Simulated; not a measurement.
**NaCl(001) slab, 2 layers: phonons and vibrational spectra**

Task: relax NaCl(001) slab, 2 layers, then find its harmonic phonons.

Method: DFT PBEsol, scalar-relativistic, plane waves, PAW.

Report form: the programs' logs are mostly left out.

## Step 1: Starting point

The cell holds 4 atoms: 2 Cl and 2 Na. Cell: a = 3.988 Å, b = 3.988 Å, c = 15.820 Å, α = 90.0°, β = 90.0°, γ = 90.0°. Vacuum lies along c.

## Step 2: Bringing the structure to rest

Harmonic phonons are second derivatives at a point where the forces vanish, and they are wanted at zero stress, so atoms and cell are relaxed first.

The program solves this slab on a cell height of its own, 29.4 Å, in place of the one typed.

input.yaml reads:

```yaml
crystal:
  lattice:
    - [2.82, 2.82, 0.0]
    - [-2.82, 2.82, 0.0]
    - [0.0, 0.0, 15.82]
  atoms:
    - { symbol: Cl, position: [0.5, 0.5, 0.410872] }
    - { symbol: Cl, position: [0.0, 0.0, 0.589128] }
    - { symbol: Na, position: [0.0, 0.0, 0.410872] }
    - { symbol: Na, position: [0.5, 0.5, 0.589128] }
  periodic: [true, true, false]
kpoints:
  mp_grid: { grid: [6, 6, 1] }
hamiltonian:
  xc: pbesol
scf:
  occupations: { method: gaussian, width: 0.02 }
output:
  forces: true
  stress: true
  eigenvalues: true
  write_density: true
  write_potential: true
  elf: true
  volumetric_format: npy
relax:
  adjacent_minimum: "off"
  f_tol: 0.005
  max_steps: 80
  cell: { stress_2d_tol: 0.02 }
```

Launch:

```console
$ dft run input.yaml --threads 8 --pin off --max-ram 14336MiB --backend cpu --events-out ev --progress --plain --runs-dir out
```

Run time: 8.6 s. Hardware: 8 threads of Arm Neoverse V1, shared host; peak memory 0.87 GiB.

The steps of the relaxation:

```csv
step,energy less that of the first step (eV),largest force component (eV/Å),volume (Å³)
1,0.0000,0.1898,468.24
2,-0.0370,0.1220,457.94
3,-0.0534,0.0512,449.28
4,-0.0572,0.0121,444.43
5,-0.0576,0.0011,442.38
6*,-0.0575,0.0011,442.38
```

Relaxation steps marked * repeat the geometry before them on a plane-wave basis chosen anew for their cell, so energy and pressure can jump there.

Forces are held to the 16 operations that the run works with; a distortion that breaks them can't arise in this run.

```csv
cell as run,before,after,change
a (Å),3.988,3.876,-2.8 %
b (Å),3.988,3.876,-2.8 %
```

The atoms that moved most (Å, along periodic axes as changes of fractional coordinates times the final cell, across vacuum about the mean position):

```csv
atom,dx,dy,dz,length
Na4,0.000,0.000,-0.093,0.093
Na3,0.000,0.000,0.093,0.093
Cl2,0.000,0.000,0.058,0.058
Cl1,0.000,0.000,-0.058,0.058
```

Final coordinates:

```cif
data_structure
_symmetry_space_group_name_H-M 'P 1'
_symmetry_Int_Tables_number 1
_cell_length_a 3.8764
_cell_length_b 3.8764
_cell_length_c 29.4400
_cell_angle_alpha 90.000
_cell_angle_beta 90.000
_cell_angle_gamma 90.000
_cell_volume 442.38
loop_
_atom_site_label
_atom_site_type_symbol
_atom_site_fract_x
_atom_site_fract_y
_atom_site_fract_z
_atom_site_occupancy
Cl1 Cl 0.50000 0.50000 0.21883 1
Cl2 Cl 0.00000 0.00000 0.31853 1
Na3 Na 0.00000 0.00000 0.22394 1
Na4 Na 0.50000 0.50000 0.31343 1
```

Numbers from this step:

```
gap on the k-mesh  : 5.206 eV
direct gap on mesh : 5.206 eV
area per atom      : 3.757 Å²
```

Electrostatic potential energy in the ac plane at fractional y = 0.000, with atoms of Cl and Na within 0.2 Å of it. With pseudopotentials it is smooth inside the atoms' cores, unlike the true potential.

Ten even steps from '0' (-20 eV) to '9' (0 eV), each cell a mean:
```
99999999999999
99999999999999
99999999999999
99999999999999
99999999999999
99999999999999
99999999999999
99999999999999
99999999999999
99999999999999
99999999999999
99999999999999
99999999999999
99999999999999
99999999999999
45689999999865
00158999998310
67889999999887
00168999987500
66789999998876
99999999999999
99999999999999
99999999999999
99999999999999
```
Columns run along a (3.9 Å; values clipped at the 3rd and 97th percentile), rows up along c (29.4 Å). Atoms in or near the plane, at fractional coordinates: Cl at (0.00, 0.32), Na at (0.00, 0.22).

ELF in the ac plane at fractional y = 0.000, with atoms of Cl and Na within 0.2 Å of it. It is the smooth field of the valence electrons, not physical close to the nuclei.

Ten even steps from '_' (0.00) to '@' (0.85), each cell a mean:
```
____________________________
____________________________
____________________________
____________________________
____________________________
____________________________
____________________________
____________________________
____________________________
____________________________
____________________________
____________________________
____________________________
____________________________
::::::..____________....::::
@@@@%%%%**--____..==##%%@@@@
**%%@@@@%%==..__::**@@@@@@%%
====--::..__________::--====
++**++..______________--****
::..____________________....
____________________________
____________________________
____________________________
____________________________
```
Columns run along a (3.9 Å), rows up along c (29.4 Å). Atoms in or near the plane, at fractional coordinates: Cl at (0.00, 0.32), Na at (0.00, 0.22).

Valence density in the ac plane at fractional y = 0.000, with atoms of Cl and Na within 0.2 Å of it. It is the smooth field of the valence electrons, not physical close to the nuclei.

Ten steps, logarithmic in the rise over the least value, from '0' (0 e/Å³) to '9' (12 e/Å³), each cell a mean:
```
00000000000000
00000000000000
00000000000000
00000000000000
00000000000000
00000000000000
00000000000000
00000000000000
00000000000000
00000000000000
00000000000000
00000000000000
00000000000000
00000000000000
00000000000000
44321000001234
45542100013455
22110000000112
98510000000269
21000000000012
00000000000000
00000000000000
00000000000000
00000000000000
```
Columns run along a (3.9 Å), rows up along c (29.4 Å). Atoms in or near the plane, at fractional coordinates: Cl at (0.00, 0.32), Na at (0.00, 0.22).

## Step 3: Tight relaxation

Phonons need a cell at rest on their own settings, so the relaxation is repeated with tight tolerances on forces and stress, using the mesh and the filling of the phonon run that follows.

input.yaml reads:

```yaml
crystal:
  lattice:
    - [2.7410186142, 2.7410186142, 0.0]
    - [-2.7410186142, 2.7410186142, 0.0]
    - [0.0, 0.0, 29.44001984]
  atoms:
    - { symbol: Cl, position: [0.5, 0.5, 0.2188300005] }
    - { symbol: Cl, position: [0.0, 0.0, 0.3185337678] }
    - { symbol: Na, position: [0.0, 0.0, 0.2239371768] }
    - { symbol: Na, position: [0.5, 0.5, 0.3134265915] }
  periodic: [true, true, false]
kpoints:
  mp_grid: { grid: [8, 8, 1] }
hamiltonian:
  xc: pbesol
scf:
  occupations: { method: fixed }
output:
  forces: true
  stress: true
  eigenvalues: true
relax:
  adjacent_minimum: "off"
  f_tol: 0.001
  max_steps: 60
  cell: { stress_2d_tol: 0.002 }
```

Wall time 6.6 s (8 threads); peak memory 0.91 GiB.

Little changed from the start: no atom moved by 0.005 Å and no cell edge by 0.1 %.

This step gave:

```yaml
gap_on_the_k_mesh: 5.207 eV
direct_gap_on_mesh: 5.207 eV
area_per_atom: 3.756 Å²
```

The largest force component left is 0.14 meV/Å, within the tolerances set.

## Step 4: Modes at Γ

The zone centre comes first: it holds the modes that light can see, as far as symmetry allows. The response to a homogeneous field gives the Born charges and the dielectric tensor.

input.yaml reads:

```yaml
crystal:
  lattice:
    - [2.7407570883, 2.7407570883, 0.0]
    - [-2.7407570883, 2.7407570883, 0.0]
    - [0.0, 0.0, 29.44001984]
  atoms:
    - { symbol: Cl, position: [0.5, 0.5, 0.2188091505] }
    - { symbol: Cl, position: [0.0, 0.0, 0.3185546178] }
    - { symbol: Na, position: [0.0, 0.0, 0.2239366452] }
    - { symbol: Na, position: [0.5, 0.5, 0.3134271231] }
  periodic: [true, true, false]
kpoints:
  mp_grid: { grid: [8, 8, 1] }
hamiltonian:
  xc: pbesol
scf:
  occupations: { method: fixed }
output:
  eigenvalues: true
phonons:
  method: dfpt
  dielectric: true
```

Run time: 34 s. Hardware: 8 threads; peak memory 1.4 GiB.

Numbers from this step:

| Quantity | Value |
| --- | --- |
| sum-rule residual before enforcement | 5.17e-4 eV/Å² |
| miss of the charge sum rule | 1.05e-5 e |
| point group | 4/mmm |
| highest optical mode at the zone centre (no LO-TO term) | 210.0 cm⁻¹ |
| lowest optical zone-centre mode | 64.98 cm⁻¹ |
| largest Born charge (third of the trace) | -0.8825 e |

Without the LO-TO term. Patterns of degenerate modes are one choice out of their space. Modes at Γ, with each element's share of the kinetic energy:

```csv
mode,frequency (cm⁻¹),symmetry,Cl %,Na %
1,0.0,acoustic,61,39
2,0.0,acoustic,61,39
3,0.0,acoustic,61,39
4,65.0,Eg,60,40
5,65.0,Eg,60,40
6,132.6,A1g,98,2
7,143.8,A1g,2,98
8,191.8,Eu,39,61
9,191.8,Eu,39,61
10,195.7,Eg,40,60
11,195.7,Eg,40,60
12,210.0,A2u,39,61
```

Displacements in mode 5 (65.0 cm⁻¹), the largest set to 1:
```
Cl1  0.00 -0.99  0.00
Cl2  0.00  0.99  0.00
Na3  0.00 -1.00  0.00
Na4  0.00  1.00  0.00
```

Displacements in mode 11 (195.7 cm⁻¹), the largest set to 1:
```
Cl1 -0.01 -0.65  0.00
Cl2  0.01  0.65  0.00
Na3  0.01  1.00  0.00
Na4 -0.01 -1.00  0.00
```

High-frequency dielectric tensor, averaged over the cell of height 29.4 Å or as lengthened by the program, vacuum included. Tensor:

```csv
,x,y,z
x,1.313,0,0
y,0,1.313,0
z,0,0,1.127
```

Born charge (rows field, columns displacement) (e), principal values of the symmetric part by kind of site:

```csv
atom,atoms with these values,low,middle,high,mean
Cl1,2,-1.12,-1.12,-0.40,-0.88
Na3,2,0.40,1.12,1.12,0.88
```

In full for Cl1:

```
-1.12  0.00  0.00
 0.00 -1.12  0.00
 0.00  0.00 -0.40
```

Transverse modes. Lines of the infrared spectrum (strongest = 100):

```csv
position (cm⁻¹),label,relative intensity
65,Eg,0.0
133,A1g,0.0
144,A1g,0.0
192,Eu,100
196,Eg,0.0
210,A2u,6.4
```

Before it was imposed, the acoustic sum rule was missed by 5.2e-4 eV/Å² and the charge sum rule by 1.1e-5 e. Small misses are needed for a sound result but don't prove that mesh and cutoff are converged. The lowest optical mode is real, 65.0 cm⁻¹.

## Step 5: Response at finite wavevector

Stability and thermal properties need the whole zone. Linear response on a 4×4×1 q mesh gives force constants as far as a supercell of that size would, and the tensors from the zone-centre run are typed in so that the long-range dipole term is interpolated apart.

input.yaml, the sections that differ from step 4:

```yaml
phonons:
  method: dfpt
  qmesh: [4, 4, 1]
  temperatures: { t_max: 1000, t_step: 50 }
  qpath:
    path: [[0.0, 0.0, 0.0], [0.0, 0.5, 0.0], [0.5, 0.5, 0.0], [0.0, 0.0, 0.0]]
    npoints: 10
  isolated: true
  non_analytic_term:
    high_frequency_dielectric_tensor: [[1.3134, 0.0, 0.0], [0.0, 1.3134, 0.0], [0.0, 0.0, 1.1275]]
    born_effective_charges:
      - { species: Cl, tensor: [[-1.1232, 0.0, 0.0], [0.0, -1.1232, 0.0], [0.0, 0.0, -0.4011]] }
      - { species: Cl, tensor: [[-1.1232, 0.0, 0.0], [0.0, -1.1232, 0.0], [0.0, 0.0, -0.4011]] }
      - { species: Na, tensor: [[1.1232, 0.0, 0.0], [0.0, 1.1232, 0.0], [0.0, 0.0, 0.4011]] }
      - { species: Na, tensor: [[1.1232, 0.0, 0.0], [0.0, 1.1232, 0.0], [0.0, 0.0, 0.4011]] }
    source: "zone-centre run at this cell"
# crystal, kpoints, hamiltonian, scf, output: as in step 4
```

It took 4.8 min on 8 threads; peak memory 2 GiB; 36 min of CPU time.

Numbers from this step:

- sum-rule residual before enforcement: 6.70e-4 eV/Å²
- lowest frequency on the path: 0 cm⁻¹
- highest frequency on the path or at a solved wavevector: 248.9 cm⁻¹
- mean frequency: 141.1 cm⁻¹
- lowest mode on the q mesh (acoustic modes at Γ apart): 33.44 cm⁻¹
- zero-point energy per atom: 26.2 meV
- heat capacity at 300 K: 23.87 J/(mol atoms K)
- vibrational entropy at 300 K: 37.71 J/(mol atoms K)

Frequencies (cm⁻¹) solved at each irreducible wavevector; negative means imaginary. Frequencies by wavevector, by row:

```csv
q in reciprocal lattice units,star,mode 1,mode 2,mode 3,mode 4,mode 10,mode 11,mode 12
0 0 0,1,0,0,0,65,195.7,195.7,210
0 0.25 0,4,33.4,70.6,91.6,99.8,180.8,221.5,247.8
0 -0.5 0,2,77.2,77.2,122.3,122.3,174.7,220.1,220.1
0.25 0.25 0,4,43.8,71.8,100.2,105.9,197.7,202.3,210.8
0.25 -0.5 0,4,70.4,70.4,112.4,112.4,194.7,201,201
-0.5 -0.5 0,1,64.7,64.7,96.5,96.5,203.6,208.7,208.7
```

Interpolated from a 4×4×1 q mesh, with the LO-TO term (at Γ the limit along the path; where Γ stands inside the path, tables give the limit on arrival). The phonon branches at the labelled points (cm⁻¹):

```csv
point,branch 1,branch 2,branch 3,branch 4,branch 9,branch 10,branch 11,branch 12
Γ,0,0,0,65,192,196,196,210
halfway,33,71,92,100,179,181,222,248
X,77,77,122,122,175,175,220,220
halfway,70,70,112,112,195,195,201,201
M,65,65,96,96,204,204,209,209
halfway,44,72,100,106,193,198,202,211
Γ,0,0,0,65,192,196,196,210
```

The phonon density of states has structure finer than the step of the table below, so its rows give means over 10 cm⁻¹, whole bins alone (the curve runs from 1 to 249 cm⁻¹). Peaks (cm⁻¹: height): 101.0: 0.0742, 121.0: 0.0886, 137.0: 0.193, 141.0: 0.138, 153.0: 0.120, 191.0: 0.101, 205.0: 0.123.

Tetrahedra on a 16×16×1 mesh, mean over bins of 2 cm-1. Interpolated from a 4×4×1 q mesh. Table of phonon density of states by wavenumber; means over each step:

```csv
wavenumber (cm⁻¹),phonon density of states (1/cm⁻¹/cell)
10,0.00564
20,0.00936
30,0.0134
40,0.0185
50,0.0250
60,0.0390
70,0.0490
80,0.0473
90,0.0503
100,0.0636
110,0.0522
120,0.0708
130,0.0813
140,0.119
150,0.0923
160,0.0493
170,0.0334
180,0.0545
190,0.0878
200,0.0802
210,0.0676
220,0.0440
230,0.0170
240,0.0225
```

The partial phonon density of states has structure finer than the step of the table below, so its rows give means over 5 cm⁻¹, whole bins alone (the curve runs from -11 to 268 cm⁻¹). Peaks (cm⁻¹: height): Cl 59.3: 0.0336, 71.6: 0.0373, 105.0: 0.0476, 119.1: 0.0541, 134.9: 0.0585, 150.7: 0.0539, 201.7: 0.0404; Na 134.9: 0.0954, 203.5: 0.0736, 215.8: 0.0503, 236.9: 0.0170.

Phonopy on the run's constants, 15x15x1 mesh, Gaussian sigma 2.0 cm-1. Interpolated from a 4×4×1 q mesh. The partial phonon density of states by wavenumber; means over each step; values in 1/cm⁻¹/cell:

```csv
wavenumber (cm⁻¹),Cl,Na
-5,7.4e-4,4.8e-4
0,0.00305,0.00197
5,0.00194,0.00125
10,0.00213,0.00136
15,0.00492,0.00311
20,0.00501,0.00314
25,0.00831,0.00510
30,0.00631,0.00381
35,0.00981,0.00573
40,0.0138,0.00806
45,0.0110,0.00614
50,0.0156,0.00826
55,0.0189,0.0105
60,0.0294,0.0157
65,0.0278,0.0152
70,0.0341,0.0189
75,0.0285,0.0159
80,0.0271,0.0147
85,0.0311,0.0174
90,0.0352,0.0190
95,0.0373,0.0223
100,0.0378,0.0207
105,0.0447,0.0207
110,0.0297,0.0164
115,0.0363,0.0219
120,0.0522,0.0266
125,0.0371,0.0242
130,0.0403,0.0431
135,0.0552,0.0872
140,0.0421,0.0749
145,0.0355,0.0408
150,0.0514,0.0398
155,0.0461,0.0313
160,0.0307,0.0176
165,0.0197,0.0125
170,0.0187,0.0166
175,0.0227,0.0236
180,0.0233,0.0324
185,0.0239,0.0446
190,0.0263,0.0494
195,0.0316,0.0491
200,0.0365,0.0601
205,0.0336,0.0628
210,0.0161,0.0408
215,0.0161,0.0478
220,0.0147,0.0365
225,0.00486,0.0145
230,0.00341,0.00883
235,0.00635,0.0130
240,0.00399,0.00930
245,0.00359,0.00765
250,0.00323,0.00665
255,4.3e-4,9.1e-4
260,2.0e-6,6.7e-6
```

Harmonic thermodynamic functions per atom, from the density of states. Interpolated from a 4×4×1 q mesh. Thermodynamic functions, by row:

```csv
T (K),F_vib (meV/atom),S (J/mol-atom/K),C_V (J/mol-atom/K)
0,26.2,0,0
100,20.49,14.01,17.63
200,-1.96,28.24,22.66
300,-36.42,37.71,23.87
400,-79.26,44.65,24.32
500,-128.4,50.1,24.53
600,-182.8,54.58,24.65
700,-241.4,58.39,24.72
800,-303.6,61.69,24.77
900,-369.1,64.61,24.8
1000,-437.4,67.22,24.82
```

Symmetry leaves 6 wavevectors to solve. The lowest mode among them, the acoustic zeros apart, lies at q = (0, 0.25, 0) and is real, 33.4 cm⁻¹.

## Step 6: Results

| Property | Result |
| --- | --- |
| space group after relaxation (within 0.01 Å) | P4/nmm |
| area per atom | 3.76 Å² |
| gap on the k-mesh | 5.21 eV |
| highest optical mode at the zone centre (no LO-TO term) | 210 cm⁻¹ |
| lowest optical zone-centre mode | 65.0 cm⁻¹ |
| largest Born charge (third of the trace) | -0.882 e |
| lowest mode on the q mesh (acoustic modes at Γ apart) | 33.4 cm⁻¹ |
| highest frequency on the path or at a solved wavevector | 249 cm⁻¹ |
| zero-point energy per atom | 26.2 meV |
| heat capacity at 300 K | 23.9 J/(mol atoms K) |
| vibrational entropy at 300 K | 37.7 J/(mol atoms K) |
| imaginary modes on the 4×4×1 q mesh | none |

What this shows: The structure is a minimum as far as tested: no mode is imaginary at the 6 irreducible wavevectors of the 4×4×1 mesh, and the softest away from the acoustic zeros lies at 33 cm⁻¹. Without the field, the optical modes at Γ span 65 to 210 cm⁻¹. The strongest infrared line is at 192 cm⁻¹. In a sheet or slab the interpolated bending branch near Γ is rough, since the rotational sum rule isn't imposed. Dielectric tensors refer to the cell with its vacuum. The starting cell was built on a prototype and not taken from a measurement. These are harmonic frequencies at zero temperature: anharmonic shifts, linewidths and thermal expansion are left out.

[Logs are printed without paths, hosts, clocks, repeated set-up lines and the standing remarks that a program may print on its own settings, such as how far it seeks lower states.]

[Hosts, paths, dates, database ids (printed as entryN), source tags and the programs' standing remarks are cut or masked in the printed files.]
